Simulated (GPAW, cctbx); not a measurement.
## Bonding in (GaN)3(AlN)3 as X-rays see it

Question: by how much does bonding change the X-ray structure factors of (GaN)3(AlN)3, and what does a routine refinement make of it?

The cell is a (GaN)3(AlN)3 superlattice along [001] of the zinc-blende type, started at the mean lattice constant and relaxed freely, with no substrate. All numbers below are calculated.

## Step 1: Find the equilibrium geometry

The density hangs on the geometry, so cell and atoms are relaxed first, with the symmetry held. The cutoff is set higher than for the density because stress converges slowly with plane waves.

Settings: GPAW 26.7.0, PBE, 900 eV, 7×7×2 k-points (along the axes of the calculation cell), Fermi–Dirac width 0.05 eV, BFGS to 0.03 eV/Å.

```text
cell
1.0
     3.164302846    0.000000000    0.000000000
     0.000000000    3.164302846    0.000000000
     0.000000000    0.000000000   13.425000000
Ga N Al
3 6 3
Direct
0.000000000 0.000000000 0.833333333
0.500000000 0.500000000 0.000000000
0.000000000 0.000000000 0.166666667
0.500000000 0.000000000 0.916666667
0.000000000 0.500000000 0.083333333
0.500000000 0.000000000 0.250000000
0.000000000 0.500000000 0.416666667
0.500000000 0.000000000 0.583333333
0.000000000 0.500000000 0.750000000
0.500000000 0.500000000 0.333333333
0.000000000 0.000000000 0.500000000
0.500000000 0.500000000 0.666666667
```

```console
$ OMP_NUM_THREADS=1 mpirun -n 4 gpaw python run.py > gpaw.log
```

```text
BFGS:    0      -80.534570        1.697473
BFGS:    1      -80.607420        1.060907
BFGS:    2      -80.701097        0.671211
BFGS:    3      -80.742148        0.608236
...
BFGS:    6      -80.848861        0.225688
BFGS:    7      -80.851475        0.078222
BFGS:    8      -80.851835        0.028250
cell  3.1870 3.1870 13.5165  90.00 90.00 90.00
volume 137.287 A^3, largest force 0.028 eV/A, largest stress 0.22 GPa
```

After 8 steps the volume has changed by +2.1 % and the energy by -0.317 eV; the largest stress left is 0.22 GPa. It took 5.1 min on 4 cores of Arm Neoverse V1 (shared host), peak memory 1.6 GiB.

Relaxed structure: P-4m2 (no. 115), a = 3.1870 Å, b = 3.1870 Å, c = 13.5165 Å, α = 90.00°, β = 90.00°, γ = 90.00°.

| atom | mult. | x | y | z |
| --- | --- | --- | --- | --- |
| Ga1 | 2 | 0 | 0 | 0.8258 |
| Ga2 | 1 | 1/2 | 1/2 | 0 |
| Al1 | 2 | 1/2 | 1/2 | 0.3406 |
| Al2 | 1 | 0 | 0 | 1/2 |
| N1 | 2 | 1/2 | 0 | 0.9129 |
| N2 | 2 | 1/2 | 0 | 0.2622 |
| N3 | 2 | 0 | 1/2 | 0.4202 |

## Step 2: The all-electron density

X-rays see the whole electron density, so the PAW density is rebuilt with its core regions. Subtracting spherical free atoms from the same code cancels the cores and leaves the deformation density Δρ, the part due to bonding.

Settings: PBE, 550 eV, 8×8×2 k-points (along the axes of the calculation cell), Fermi–Dirac width 0.05 eV; primitive cell of 12 atoms.

```console
$ OMP_NUM_THREADS=1 mpirun -n 4 gpaw python run.py > gpaw.log
```

```text
|iter:   1|       0s |  -89.702621 | -0.27 |       |
|iter:   2|       2s |  -86.790599 | -1.53 | -0.56 |
|iter:   3|       5s |  -78.873577 | -0.18 | -0.62 |
...
|iter:   9|      18s |  -78.883376c| -6.09 | -3.21 |
|iter:  10|      20s |  -78.883375c| -7.06 | -4.10c|
|iter:  11|      21s |  -78.883375c| -7.50c| -4.62c|
```

```text
grid (36, 36, 150)  electrons 174.000  moved by bonding 3.702 e
deformation density beyond 0.5 A of the nuclei: max 0.335, min -0.113 e/A^3
atom        x       y       z   Voronoi charge  moment
Ga1    0.0000  0.0000  0.8258      0.451       0.00
Ga2    0.5000  0.5000  0.0000      0.434       0.00
Ga3    0.0000  0.0000  0.1742      0.451       0.00
Al4    0.5000  0.5000  0.3406      0.435       0.00
Al5    0.0000  0.0000  0.5000      0.457       0.00
Al6    0.5000  0.5000  0.6594      0.435       0.00
N 7    0.5000  0.0000  0.9129     -0.429       0.00
N 8    0.0000  0.5000  0.0871     -0.429       0.00
N 9    0.5000  0.0000  0.2622     -0.441       0.00
N 10   0.0000  0.5000  0.4202     -0.461       0.00
N 11   0.5000  0.0000  0.5798     -0.461       0.00
N 12   0.0000  0.5000  0.7378     -0.441       0.00
mean inner potential of superposed free atoms 18.410 V
total magnetic moment 0.000 muB
```

Deformation density in a plane through the shortest contact of the Al atom at the origin, in 0.01 e/Å³ (clipped at ±99); x from -1.6 to 3.5 Å, y from 2.4 down to -2.4 Å:

```text
  5   9   6   8   9   4  -1  -3  -3  -3  -3  -3  -4  -4  -4  -4
 20  26   .   .   8   6   0  -3  -3  -3  -3  -3  -3  -4  -4  -4
 21  29   .   .  16   8   0  -3  -3  -3  -3  -3  -3  -4  -4  -3
  8  13  19  30  22   9  -2  -4  -2  -1   0   0   0  -2  -3  -3
 -1   3  10  15  10  -1  -7  -3   2   6   6   8   7   1  -2  -3
 -5  -4  -5  -4  -2   .  -6   2  16  17   .   8   7   4  -1  -3
 -5  -7 -11  -8   .   .   .   8  25   .   .   .   9   5  -1  -3
 -5  -7  -9  -9  -5   .  -6   2  16  18   .  32  18   7  -2  -3
 -5  -5  -6  -7  -9 -11 -10  -4   3   9  17  23  15   1  -5  -3
 -4  -4  -4  -5  -6  -7  -7  -5  -3  -1   0   2   0  -6  -7   1
 -4  -4  -4  -4  -5  -5  -5  -5  -6  -7 -10  -6   .   .  -2  11
 -4  -4  -4  -4  -4  -5  -5  -5  -6  -8 -11  -7   .   .  -3   9
 -5  -3  -2  -1   0  -1  -3  -5  -5  -6  -7  -8  -9 -10  -9  -1
```

Atoms in or within 0.15 Å of the plane: Al (2.6, -1.8), Al (0.0, 0.0), N (1.9, 0.0), N (-0.7, 1.8) Å. Dots mark points within about 0.45 Å of a nucleus; large values next to them are atomic features.

N gains most (-0.44 e) and Ga loses most (+0.45 e), in averages over each element's sites; N is the most electronegative element, but the order of the others doesn't follow electronegativity. Such charges fall far short of formal ones, since overlapping free atoms already put density on their neighbours. Along the shortest contact from the Al atom at the map's origin, Al–N at 1.91 Å, Δρ is +0.18 e/Å³ at the midpoint; the highest value on the line, +0.33, lies at the edge of the range, 0.5 Å from N, and is an atomic rather than a bond feature: the build-up leans to one atom, as in a polar bond or on the flank of an anion. At the midpoints of other shortest contacts it is +0.10 (Ga–N, 1.98 Å), -0.05 (N–N, 3.10 Å), +0.03 (Al–Al, 3.12 Å) and +0.03 (Ga–Al, 3.18 Å) e/Å³. Point values carry grid noise of about 0.01 e/Å³. The run needed 11 iterations, 31 s.

## Step 3: Structure factors

The Fourier components of Δρ, added to those of the free atoms, give the static X-ray structure factors; the Mott–Bethe relation turns them into the Fourier components V of the potential that fast electrons feel.

```text
static structure factors of the conventional cell: F in electrons, V (Mott-Bethe) in volts
   h  k  l      d  |F| table  |F| free   |F| DFT   change   |V| free  |V| DFT  change %
   0  0  1 13.5165    30.942    30.941    30.884   -0.057     0.373    0.724     93.8
   0  0  2  6.7583     2.701     2.698     2.684   -0.014     0.057    0.079     38.3
   0  0  3  4.5055    15.861    15.855    15.712   -0.142     0.335    0.432     28.8
   0  0  4  3.3791     5.724     5.728     5.665   -0.063     0.157    0.181     15.4
   1  0  0  3.1870    16.588    16.585    16.521   -0.064     0.480    0.502      4.5
   1  0  1  3.1019     1.429     1.429     1.423   -0.005     0.046    0.047      3.8
   1  0  2  2.8826    38.321    38.303    38.215   -0.088     1.355    1.377      1.7
   0  0  5  2.7033    41.054    41.041    40.618   -0.424     1.304    1.407      7.9
   1  0  3  2.6019   106.490   106.442   107.052    0.609     7.133    6.920     -3.0
   1  0  4  2.3185    20.112    20.028    20.107    0.078     0.486    0.426    -12.3
   1  1  0  2.2535    73.661    73.565    71.944   -1.622     2.787    3.061      9.9
   0  0  6  2.2528    72.082    71.987    70.455   -1.532     2.755    3.014      9.4
   1  1  1  2.2229    28.657    28.543    28.703    0.160     0.866    0.840     -3.1
   1  1  2  2.1378     2.447     2.437     2.447    0.011     0.078    0.077     -2.1
```

The largest X-ray change is -1.62 e on 110, 2.2 % of |F|. For electrons V goes as (Z − F)/g², so a change of F counts against Z − F, which is small at low angle and wherever the atoms' terms cancel: |V| of 001 moves by +93.8 % (0.37 to 0.72 V) against -0.2 % in |F|. The last three rows still change by up to 1.53 e; the table stops while the angles are still low. The tabulated Hartree–Fock atoms differ from the free DFT atoms by up to 0.11 e, so the choice of reference atom matters too.

## Step 4: Refining ordinary atoms against data with bonding

Routine crystallography fits spherical atoms. To see the bias, intensities are simulated from tabulated atoms plus the DFT change ΔF, so that bonding alone can misfit (8922 reflections of the full sphere, merged to the counts below, to 0.4 Å, 1 % proportional noise plus counting noise, assumed isotropic U as listed, Δρ smeared by the mean U) and refined with cctbx over different ranges.

```csv
range,data,R1,GooF,U Ga1 (true 0.006),U Ga2 (true 0.006),U Al1 (true 0.0079),U Al2 (true 0.0079),largest shift (Å),"Δρ max, min (e/Å³)"
all data,1335,0.0081,0.98,0.0060,0.0060,0.0079,0.0079,0.0008,"0.21, -0.30"
"low resolution, d > 0.84",172,0.0062,1.29,0.0057,0.0057,0.0077,0.0076,0.0019,"0.10, -0.13"
"high order, d < 0.75",1096,0.0094,0.93,0.0060,0.0060,0.0079,0.0079,0.0009,"0.19, -0.28"
"occupancies free, d > 0.7",289,0.0062,1.14,0.0059,0.0059,0.0078,0.0076,0.0015,"0.13, -0.14"
```

With all data GooF is 0.98, so at this noise the bonding hardly shows; the top residual peak, near noise level, lies 1.49 Å from Ga and 1.97 Å from N. No U is off by more than 3 s.u. at low resolution. With Ga1 held at 1 and the scale free, the other occupancies refine to Ga2 1.001(0.001), Al1 0.999(0.002), Al2 0.997(0.003) and N1 1.018(0.009), on sites that are all full: they absorb part of the misfit, and only ratios to the fixed site mean anything.

## Step 5: Answer

Bonding moves 3.70 e in the primitive cell of (GaN)3(AlN)3 and changes the structure factors of the conventional cell in the table above by at most 1.62 e (110, 2.2 %). The shortest bond, Al–N, has Δρ = +0.18 e/Å³ at its midpoint, on a slope that rises towards one atom. With all data GooF is 0.98, so at this noise the bonding hardly shows. Limits: static density, frozen cores, no spin–orbit coupling.

[Outputs are excerpts: Python notices, other lines and further rows are left out; steps that failed or that the build refused (PBEsol, TPSS) are not shown.]

[Logs are printed without paths, hosts, clocks, repeated set-up lines and the standing remarks that a program may print on its own settings, such as how far it seeks lower states.]
